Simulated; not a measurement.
# Te2W (2H monolayer): band gap by G0W0 on PBEsol, part 2 of 2

Wanted: the gap of Te2W (2H monolayer) with a many-body correction, and the time that it takes.

PBEsol, then G0W0 on it, plane waves, PAW. Known limits of the many-body steps: finite bands, screening cutoff and k mesh; no spin-orbit coupling in G0W0; screening cutoff under 40 eV in some runs.

So far. Step 2 (Bands along the symmetry lines): Over mesh and path the gap is 1.267 eV, from k = (0.333, 0.333, 0.000) to k = (0.200, 0.200, 0.000). The least direct gap found is 1.356 eV, at k = (0.333, 0.333, 0.000). On the 6×6×1 mesh alone the same run gives 1.317 eV, so that mesh misses an edge of PBEsol: 1.317 − 1.267 = +0.050 eV. The program's warnings for this run: xc potential rough in thin density.

**3. One-shot GW**

G0W0 replaces the xc potential by a self-energy built once from the orbitals of the start. Levels are corrected in the window of bands that the input names, at points of the mesh.

This step: G0W0 on PBEsol, plane waves, PAW.

Input file input.yaml:

```yaml
crystal:
  lattice:
    - [3.4502284554, 0.0, 0.0]
    - [-1.7251142277, 2.9879854912, 0.0]
    - [0.0, 0.0, 30.5]
  atoms:
    - { symbol: W, position: [0.3333333333, 0.6666666667, 0.5] }
    - { symbol: Te, position: [0.6666666667, 0.3333333333, 0.5597793862] }
    - { symbol: Te, position: [0.6666666667, 0.3333333333, 0.4402206138] }
  periodic: [true, true, false]
kpoints:
  mp_grid: { grid: [9, 9, 1] }
hamiltonian:
  xc: pbesol
scf:
  occupations: { method: fixed }
  convergence: { dr2_threshold: 1.0e-10 }
gw:
  n_empty_bands: 418
  ecut_chi: 70.0
  qp_bands: [v2, c2]
  qp_kpoints: band_edges
  screening: { model: contour_deformation }
```

Command:

```
$ dft run input.yaml --threads 3 --pin off --max-ram 92160MiB --backend cuda --events-out ev --progress --plain --runs-dir out --devices 1 --max-vram 13GiB
```

Numbers of over 12 decimals in the logs are rounded to 6 here.

The program printed:

```text
GPUs: using 1 of 1 available (devices: 1).
[...]
GPU FFT provider: cuFFT
GPU libraries: cuBLAS 13.8.2, cuFFT 12.4.0, cuSOLVER 12.3.4
Crystal: 3 atoms, lattice volume = 314.432 Å³
Basis set: ecut = 420 eV, 6089 PW (Γ)
Bands: 28, of which v1, the nominal top of the filled ones, is band 23 counted from 1 (22 counted from 0)
Symmetry: 12 space group operations
[...]
k-points: 12 of 81 (time reversal used)
[...]
GPU buffer pool allocated for 124416 grid points (all kernels)
[...]
SCF iter   1: F=—  HF=-24059.763983 eV  |F-HF|=—  |Δ(HF+E_count)|=         —  Δρ=2.51e-3  dr2=1.69e-2  ethr=1.77e-3  ⟨swp⟩=7.0  Hψ=1720  notcnv=0  defer=35
[...]
SCF iter  10: F=-24059.766796 eV  HF=-24059.766796 eV  |F-HF|=6.18e-11  |Δ(HF+E_count)|=  3.13e-10  Δρ=5.82e-8  dr2=9.99e-12  ethr=1.00e-12  ⟨swp⟩=18.0  Hψ=2214  notcnv=0
SCF 1 converged in 10 iterations: F = -24059.766796 eV  dr2 = 9.99e-12
[...]
NSCF: frozen V_eff on 12 k-points, pencils in batches of 32, up to order 112
the band table was solved once the SCF had ended and its energy, with any forces and stress, was formed, with the checks that follow a solve (2144 applications of the Hamiltonian). They found nothing against the state; the energy, forces and stress were not computed again (output.eigenvalues in the input reference)
[...]
NSCF: frozen V_eff on 12 k-points
WARN: eigensolver did not converge (k=11): 2 band(s) unlocked after 6 eigensolves, warm-restarted (20 sweeps on the last) at ethr=8.39e-12 eV (storage-precision floor; scheduled 1.00e-12 eV) (lowest unlocked band 444, counted from 0; max residual 3.02e-5 eV among the unlocked bands, 3.02e-5 eV over every band; other slots of this pass that fall short are told together in one closing line; warning suppressed until the next SCF loop or pass starts)
G₀W₀ screening: q 1/12
[... further progress lines ...]
[...]
SCF converged after 10 iterations
Free energy (F): -24059.766796 eV
[...]
Internal energy: -24059.766796 eV  (E = F + TS)
E sigma→0 (E₀):  -24059.766796 eV
Fermi energy:    -4.715231 eV
[...]
--- Band table (eV; the first three rows and the last of 12) ---
  k-point 0: bands = [... 19 lower, -6.4326, -5.4698, -5.4675, -5.4675, -1.2940 (-1.2940°), -1.2940 (-1.2940°), -1.0080, -1.0080, ... 1 higher]
  k-point 1: bands = [... 19 lower, -6.2664, -5.7362, -5.5453, -5.4618, -2.0303, -1.9070, -1.3930 (-1.3930°), -1.1020, ... 1 higher]
  k-point 2: bands = [... 19 lower, -6.2995, -6.0574, -5.8286, -5.6435, -3.0422, -2.2172, -2.0995, -0.7799, ... 1 higher]
  k-point 11: bands = [... 19 lower, -8.1280, -7.9205, -6.7118, -4.7152, -3.3578, -2.7497, -1.6129, -0.5222, ... 1 higher]
  ° read free of the cell's end (the report's vacuum.weakly_bound_levels)
--- G₀W₀: contour deformation, 7 samples at zero and on the imaginary axis and 2 off it, 81 q-points, 418 empty bands' worth ---
  eigenvalues of the whole cell's RPA ε∞ on this k-mesh (on a slab, of 1 + 4πα/V) = 1.1997, 4.9219, 4.9219; static W/v taken at q = 0 is 0.411129
  band pass: the eigensolver left bands unlocked in 1 slot; of largest residual, k=11: 1 band unlocked, the lowest band 445 (counted from 1), max residual 2.82e-5 eV over all its bands; `*` marks the rows of those k-points, and any row can be off: every row's sums read bands of every k-point
  gw.qp_kpoints: band_edges: 11 of 12 stored k-points solved, in 1 pass; an edge of the gap read off the rows below is read off those points alone
    valence top: of the k-points left out ik 5 came nearest to being solved in a further pass, in band 22 (counted from 1, as in the quasiparticle table): it holds the edge there only if its correction is more favourable than any solved in that band by at least 0.798 eV; those differ by 0.331 eV
    conduction bottom: of the k-points left out ik 5 came nearest to being solved in a further pass, in band 24 (counted from 1, as in the quasiparticle table): it holds the edge there only if its correction is more favourable than any solved in that band by at least 0.522 eV; those differ by 0.134 eV
    ik  band        ε_KS         Σx   Σc(E_QP)       V_xc       Z   E_QP_lin       E_QP  E_QP is
     0    22     -5.4675   -19.7234     0.9227   -18.8066  0.7269    -5.4616    -5.4616  root
     0    23     -5.4675   -19.7234     0.9227   -18.8066  0.7269    -5.4616    -5.4616  root
     0    24     -1.2940   -12.6641    -3.8058   -17.0295  0.7192    -0.7162    -0.7345  root
     0    25     -1.2940   -12.6641    -3.8058   -17.0295  0.7192    -0.7162    -0.7345  root
     1    22     -5.5453   -18.0496     1.1252   -16.7734  0.7351    -5.6971    -5.6964  root
     1    23     -5.4618   -17.6846     0.8567   -16.7288  0.7173    -5.5612    -5.5609  root
     1    24     -2.0303   -11.9339    -3.6989   -16.1261  0.7185    -1.5241    -1.5371  root
     1    25     -1.9070   -12.8549    -3.6885   -17.1397  0.7339    -1.2959    -1.3107  root
     2    22     -5.8286   -18.7852     1.3243   -17.3798  0.7121    -5.9099    -5.9096  root
     2    23     -5.6435   -18.0675     0.9626   -17.0324  0.7132    -5.7161    -5.7159  root
     2    24     -3.0422   -12.2069    -3.4961   -16.1918  0.7312    -2.5450    -2.5534  root
     2    25     -2.2172   -13.1099    -3.7047   -17.4235  0.7365    -1.5940    -1.6083  root
     3    22     -5.9921   -17.6362     1.1665   -16.3740  0.7045    -6.0883    -6.0879  root
     3    23     -5.3243   -17.8988     1.0583   -16.7079  0.7309    -5.4574    -5.4569  root
     3    24     -3.0856   -12.9422    -3.6852   -17.1474  0.7227    -2.5559    -2.5657  root
     3    25     -2.5839   -14.5232    -3.7494   -18.8346  0.7129    -2.0081    -2.0220  root
     4    22     -5.8512   -16.8410     1.1962   -15.4523  0.7185    -6.0452    -6.0438  root
     4    23     -5.0383   -16.9075     0.9997   -15.7135  0.7442    -5.2337    -5.2326  root
     4    24     -2.6893   -15.8755    -4.0574   -20.5561  0.7021    -2.0492    -2.0660  root
     4    25     -2.6767   -13.1766    -4.0190   -17.7338  0.7125    -2.1256    -2.1384  root
     6    22     -5.9203   -16.8467     1.5203   -15.0125  0.7362    -6.2375    -6.2342  root
     6    23     -5.3102   -18.5113     0.9171   -17.5324  0.7188    -5.3721    -5.3720  root
     6    24     -3.3412   -12.5697    -3.3430   -16.4062  0.7322    -2.8399    -2.8476  root
     6    25     -2.5514   -13.9019    -3.9124   -18.3644  0.7122    -1.9873    -2.0013  root
     7    22     -6.4207   -17.3496     1.7649   -15.2819  0.7206    -6.7271    -6.7235  root
     7    23     -5.1305   -17.4052     0.8041   -16.4872  0.7280    -5.2447    -5.2444  root
     7    24     -3.0927   -13.3764    -3.6008   -17.5041  0.7227    -2.5561    -2.5659  root
     7    25     -2.5116   -15.4129    -4.2937   -20.3194  0.6970    -1.8797    -1.8988  root
     8    22     -6.5244   -16.5827     1.6103   -14.7148  0.7087    -6.7846    -6.7820  root
     8    23     -5.0471   -16.7804     0.7199   -15.9206  0.7312    -5.1875    -5.1870  root
     8    24     -2.7505   -15.2942    -4.0338   -19.9230  0.7036    -2.1405    -2.1557  root
     8    25     -2.3236   -14.8828    -4.3260   -19.7811  0.6945    -1.7318    -1.7512  root
     9    22     -6.1915   -17.0891     1.6933   -15.0702  0.7299    -6.5213    -6.5171  root
     9    23     -5.1545   -17.8957     0.6886   -17.1533  0.7192    -5.2083    -5.2082  root
     9    24     -3.3021   -12.9142    -3.3486   -16.7524  0.7297    -2.8048    -2.8125  root
     9    25     -2.4640   -15.5103    -4.3896   -20.5194  0.6943    -1.8243    -1.8446  root
    10    22     -6.5916   -17.7978     1.8770   -15.6297  0.7136    -6.8860    -6.8826  root
    10    23     -4.9869   -17.2713     0.4464   -16.7682  0.7214    -5.0438    -5.0437  root
    10    24     -3.0030   -14.8053    -3.7646   -19.1371  0.7119    -2.4238    -2.4358  root
    10    25     -2.4564   -12.5132    -3.7048   -16.7803  0.7321    -1.8824    -1.8942  root
    11    22     -6.7118   -18.2767     1.9468   -16.0643  0.7081    -6.9808    -6.9774  root *
    11    23     -4.7152   -17.4145     0.2150   -17.1663  0.7221    -4.7484    -4.7484  root *
    11    24     -3.3578   -14.9762    -3.6109   -19.1802  0.7168    -2.7534    -2.7647  root *
    11    25     -2.7497   -12.4070    -3.6123   -16.5740  0.7351    -2.1845    -2.1951  root *
```

Wall time 76 s (1 × NVIDIA H100 80GB HBM3 (shared by 6 runs) with 3 threads of AMD EPYC 7R13 (Zen 3), shared host); peak memory 2.2 GiB.

This step gave:

- bands summed: 441
- plane waves in the screening matrix: 443
- q-points in the mesh: 81
- G0W0 gap over the corrected points: 1.901 eV
- k of the valence top: 0.3333, 0.3333, 0
- k of the conduction bottom: 0.1111, 0.2222, 0
- starting gap on the mesh: 1.357 eV
- Z at the valence top: 0.7221
- Z at the conduction bottom: 0.7322
- least direct G0W0 gap over the corrected points: 1.984 eV

Over 11 of 12 irreducible mesh points the G0W0 gap is 1.901 eV, from k = (0.333, 0.333, 0.000) to k = (0.111, 0.222, 0.000). The PBEsol gap of this run on the mesh is 1.357 eV. Other states bound it: the two that bound the G0W0 gap lie 1.374 eV apart in PBEsol, so state for state the correction is 1.901 − 1.374 = +0.527 eV, while gap against gap it is 1.901 − 1.357 = +0.544 eV. The start of this run differs from the step before in mesh (6×6×1 and 9×9×1). The program's warnings for this run: eigensolver not converged.

Labels follow the order of the start: v1 is the top filled band, c1 the lowest empty one; levels that stay degenerate share a row, the window can cut a multiplet, doubted levels are not marked in this list, bands outside the window were not corrected, and the list may be a part of the corrected levels. The levels before and after the correction (eV, zero at the valence-band top of each column):

```
           conduction bottom  valence top
Kohn-Sham               1.36         0.00
     G0W0               1.90         0.00
```

```
                        level  occupation  energy (eV)
Kohn-Sham  (0.111 0.222 0) v2           2       -1.205
Kohn-Sham  (0.111 0.222 0) v1           2       -0.595
Kohn-Sham  (0.111 0.222 0) c1           0        1.374
Kohn-Sham  (0.111 0.222 0) c2           0        2.164
Kohn-Sham  (0.333 0.333 0) v2           2       -1.997
Kohn-Sham  (0.333 0.333 0) v1           2        0.000
Kohn-Sham  (0.333 0.333 0) c1           0        1.357
Kohn-Sham  (0.333 0.333 0) c2           0        1.966
     G0W0  (0.111 0.222 0) v2           2       -1.486
     G0W0  (0.111 0.222 0) v1           2       -0.624
     G0W0  (0.111 0.222 0) c1           0        1.901
     G0W0  (0.111 0.222 0) c2           0        2.747
     G0W0  (0.333 0.333 0) v2           2       -2.229
     G0W0  (0.333 0.333 0) v1           2        0.000
     G0W0  (0.333 0.333 0) c1           0        1.984
     G0W0  (0.333 0.333 0) c2           0        2.553
```

The parts of the quasiparticle energy for the two states that bound the G0W0 gap, in eV on the run's own scale (QP = start + Σx + Σc − Vxc, with Σc at the quasiparticle energy):

```
             edge                      k  band   start       Σx      Σc      Vxc      Z      QP
      valence top  (0.333, 0.333, 0.000)    23  −4.715  −17.415   0.215  −17.166  0.722  −4.748
conduction bottom  (0.111, 0.222, 0.000)    24  −3.341  −12.570  −3.343  −16.406  0.732  −2.848
```

**4. Spin-orbit coupling in PBEsol**

This run has two-component orbitals with spin-orbit coupling.

This step: DFT, PBEsol with spin-orbit coupling, plane waves, PAW.

input.yaml, the sections that differ from step 3:

```yaml
kpoints:
  mp_grid: { grid: [6, 6, 1] }
  band_path:
    path:
      - [0.0, 0.0, 0.0]
      - [0.5, 0.0, 0.0]
      - [0.3333333333, 0.3333333333, 0.0]
      - [0.2, 0.2, 0.0]
    npoints: 1
scf:
  occupations: { method: fermi_dirac, width: 0.02 }
  n_extra_bands: 10
magnetization:
  noncollinear: true
  spin_orbit: true
output:
  eigenvalues: true
# crystal, hamiltonian: as in step 3
# gw: removed
```

The program printed:

```text
[...]
GPUs: using 1 of 1 available (devices: 1).
[...]
non-collinear run that drives no moment, with spin-orbit: no starting moment large enough to seed its density (crystal.atoms[].spin), no starting occupations that ask for one, no magnetisation constraint and no magnetic field, so the semilocal B_xc is pinned to zero
[...]
GPU FFT provider: cuFFT
GPU libraries: cuBLAS 13.8.2, cuFFT 12.4.0, cuSOLVER 12.3.4
Crystal: 3 atoms, lattice volume = 314.432 Å³
Basis set: ecut = 420 eV, 6089 PW (Γ)
Bands: 56, of which v1, the nominal top of the filled ones, is band 46 counted from 1 (45 counted from 0)
Symmetry: 12 space group operations + 12 with time reversal
[...]
k-points: 7 of 36 (time reversal used)
Projection manifold: j_resolved (fully-relativistic pseudo-atomic orbitals)
[...]
GPU buffer pool allocated for 124416 grid points (all kernels)
[...]
SCF iter   1: F=—  HF=-24089.722993 eV  |F-HF|=—  |Δ(HF+E_count)|=         —  Δρ=1.50e-2  dr2=3.20e0  dr2_m=0.00e0 (ungated)  ethr=3.10e-3  |M|=0.00e0 ∫|m|=0.00e0 μB  |m|>n=0.0e0 m-floor=0.0e0 τ_xc=0.0e0  β_m=0.30  ⟨swp⟩=17.7  Hψ=2921  notcnv=0
[...]
spin=Noncollinear: Resta preconditioning applied to the charge; magnetization (m_x, m_y, m_z) channels mix plain (no charge-response kernel on spin).
SCF iter   2: F=—  HF=-24089.286676 eV  |F-HF|=—  |Δ(HF+E_count)|=   4.36e-1  Δρ=1.10e-2  dr2=4.14e-1  dr2_m=0.00e0 (ungated)  ethr=3.10e-3  |M|=0.00e0 ∫|m|=0.00e0 μB  |m|>n=0.0e0 m-floor=0.0e0 τ_xc=0.0e0  β_m=0.31  ⟨swp⟩=4.0  Hψ=693  notcnv=0  defer=24
[...]
SCF iter   9: F=-24089.174821 eV  HF=-24089.174821 eV  |F-HF|=2.51e-8  |Δ(HF+E_count)|=   3.71e-7  Δρ=2.36e-6  dr2=3.99e-8  dr2_m=0.00e0 (ungated)  ethr=2.17e-10  |M|=0.00e0 ∫|m|=0.00e0 μB  |m|>n=0.0e0 m-floor=0.0e0 τ_xc=0.0e0  ⟨swp⟩=19.0  Hψ=2302  notcnv=0
SCF 1 converged in 9 iterations: F = -24089.174821 eV  dr2 = 3.99e-8
[...]
concurrent solve slots: 2 of 3 are kept, ahead of what memory takes: no pass of the eigensolver takes more rounds on 2
[...]
SCF converged after 9 iterations
Magnetization: |M| = 0.0000 μB,  M = (+0.0000, +0.0000, +0.0000) μB
Absolute magnetization: 0.0000 μB (∫|m|)
  site 0: m = (+0.0000, +0.0000, +0.0000) μB, |m| = 0.0000 μB  (R = 1.11 Å)
  site 1: m = (+0.0000, +0.0000, +0.0000) μB, |m| = 0.0000 μB  (R = 1.11 Å)
  site 2: m = (+0.0000, +0.0000, +0.0000) μB, |m| = 0.0000 μB  (R = 1.11 Å)
Free energy (F): -24089.174821 eV
[...]
Internal energy: -24089.174821 eV  (E = F + TS)
E sigma→0 (E₀):  -24089.174821 eV
Fermi energy:    -3.942846 eV
[...]
--- Band table (eV; the first three rows and the last of 7) ---
  k-point 0: bands = [... 42 lower, -5.2137, -5.2137, -5.2026, -5.2026, -1.6712 (-1.6712°), -1.6712 (-1.6712°), -1.2849 (-1.2850°), -1.2849 (-1.2850°), ... 6 higher]
  k-point 1: bands = [... 42 lower, -5.6403, -5.6403, -5.3543, -5.3543, -2.6277, -2.6277, -2.1932, -2.1932, ... 6 higher]
  k-point 2: bands = [... 42 lower, -5.9624, -5.9624, -5.2499, -5.2499, -3.0659, -3.0659, -2.5764, -2.5764, ... 6 higher]
  k-point 6: bands = [... 42 lower, -6.7678, -6.6891, -4.9087, -4.4486, -3.4259, -3.3409, -2.6959, -2.6587, ... 6 higher]
  ° read free of the cell's end (the report's vacuum.weakly_bound_levels)
```

The job ended after 7 s (1 × NVIDIA H100 80GB HBM3 (shared by 6 runs) with 3 threads; peak memory 1 GiB).

Numbers from this step:

| Property | Result |
| --- | --- |
| gap | 0.9154 eV |
| valence top at | K |
| conduction bottom at | k = (0.200, 0.200, 0.000) |
| least direct gap | 1.023 eV |
| cell height | 30.50 Å |
| thickness between outer atoms | 3.647 Å |
| ionisation potential (top face) | 4.449 eV |
| electron affinity (top face) | 3.533 eV |

Over mesh and listed points the gap is 0.915 eV, from k = (0.333, 0.333, 0.000) to k = (0.200, 0.200, 0.000). The least direct gap found is 1.023 eV, at k = (0.333, 0.333, 0.000). On the 6×6×1 mesh alone the same run gives 1.023 eV, so that mesh misses an edge of PBEsol+SOC: 1.023 − 0.915 = +0.108 eV. PBEsol+SOC against PBEsol: 0.915 − 1.267 = −0.352 eV, with the same mesh, set of files (read in its fully relativistic form for the spin-orbit run) and cutoff, and both edges at the same k points. The spin-orbit run sees mesh and listed points alone, so its gap is an upper bound: the coupling can move an edge off these points, the more so as this crystal has no centre of inversion, and the change over the zone, its sign included where it is small, is not known.

**5. The runs together**

Each gap is the least one over the points named; times are wall times on shared hosts, not benchmarks. A G0W0 time includes the run's own self-consistent start. Runs with listed points see these and the mesh alone, so an edge that moves elsewhere is missed. Rows marked * are further runs, not shown as steps, whose inputs differ from the G0W0 step on the same start in the columns given; solver thresholds can differ too.

```
       level   mesh       files, cutoff  bands summed, screening                            points  gap (eV)            valence top      conduction bottom  least direct gap (eV)   time
      PBEsol  6×6×1  soft_2 PAW, 420 eV                        -                     mesh and path     1.267  (0.333, 0.333, 0.000)  (0.200, 0.200, 0.000)                  1.356  6.1 s
  PBEsol+SOC  6×6×1  soft_2 PAW, 420 eV                        -            mesh and listed points     0.915  (0.333, 0.333, 0.000)  (0.200, 0.200, 0.000)                  1.023    7 s
G0W0@PBEsol*  9×9×1  soft_2 PAW, 420 eV               190, 38 eV  11 of 12 irreducible mesh points     1.878  (0.333, 0.333, 0.000)  (0.111, 0.222, 0.000)                  2.001   35 s
 G0W0@PBEsol  9×9×1  soft_2 PAW, 420 eV               441, 70 eV  11 of 12 irreducible mesh points     1.901  (0.333, 0.333, 0.000)  (0.111, 0.222, 0.000)                  1.984   76 s
```

**6. Results**

* PBEsol gap over mesh and path: 1.267 eV, from k = (0.333, 0.333, 0.000) to k = (0.200, 0.200, 0.000)
* G0W0@PBEsol gap over 11 of 12 irreducible mesh points: 1.901 eV, from k = (0.333, 0.333, 0.000) to k = (0.111, 0.222, 0.000)
* PBEsol+SOC gap over mesh and listed points: 0.915 eV
* GW settings: 9×9×1 mesh, 418 empty bands, screening to 70 eV
* known limits: finite bands, screening cutoff and k mesh; no spin-orbit coupling in G0W0; screening cutoff under 40 eV in some runs

**Reading.** Over 11 of 12 irreducible mesh points the G0W0 gap is 1.901 eV, from k = (0.333, 0.333, 0.000) to k = (0.111, 0.222, 0.000). The PBEsol gap of this run on the mesh is 1.357 eV. Other states bound it: the two that bound the G0W0 gap lie 1.374 eV apart in PBEsol, so state for state the correction is 1.901 − 1.374 = +0.527 eV, while gap against gap it is 1.901 − 1.357 = +0.544 eV. The valence state moves by −4.748 − (−4.715) = −0.033 eV and the conduction state by −2.848 − (−3.341) = +0.493 eV, on the run's own scale; with 190 bands the edge states move by +0.276 and +0.780 eV, so the split between the edges depends on the bands and cutoff. Over mesh and path, PBEsol puts the conduction bottom at k = (0.200, 0.200, 0.000), where no G0W0 correction was computed. The G0W0 gap over the whole zone is therefore not known from this run; at its settings it can only be equal to or under the 1.901 eV found, and no correction is carried over from another point. For the start itself the gap is 1.267 eV over mesh and path and 1.357 eV on the mesh of the G0W0 run, in runs that differ in mesh (6×6×1 and 9×9×1). From 190 bands and 38 eV to 441 bands and 70 eV the gap moves by 1.901 − 1.878 = +0.023 eV; bands and screening cutoff rise together, so their parts are not told apart. Two runs can't test a law of convergence, so the limit is not known. PBEsol+SOC against PBEsol: 0.915 − 1.267 = −0.352 eV, with the same mesh, set of files (read in its fully relativistic form for the spin-orbit run) and cutoff, and both edges at the same k points. The spin-orbit run sees mesh and listed points alone, so its gap is an upper bound: the coupling can move an edge off these points, the more so as this crystal has no centre of inversion, and the change over the zone, its sign included where it is small, is not known. What spin-orbit coupling does to the G0W0 levels was not computed, so no sum with the G0W0 gap is formed. For the G0W0 step: the program's warnings for this run: eigensolver not converged. The G0W0 runs are scalar-relativistic. No pair of G0W0 runs that differ in the mesh alone is shown (9×9×1 is a supercell whose nearest images lie 31 Å apart), so the error from the mesh is not known here. G0W0 is shown with one set of atomic data (soft_2 PAW), so the error from the files is not known here. A screening cutoff under 40 eV is crude: G0W0@PBEsol with 190 bands at 38 eV.

[Paths, hosts, dates, memory and timing lines, banners, echoed tables and standing remarks are left out of the program output.]

[Logs are printed without paths, hosts, clocks, repeated set-up lines and the standing remarks that a program may print on its own settings, such as how far it seeks lower states.]

[Runs of the session that timed out or met a known fault of the program may be left out.]

[Cells called generated may have been cut or substituted from an entry of the Crystallography Open Database or the Materials Project.]

[Hosts, paths, dates, database ids (printed as entryN), source tags and the programs' standing remarks are cut or masked in the printed files.]
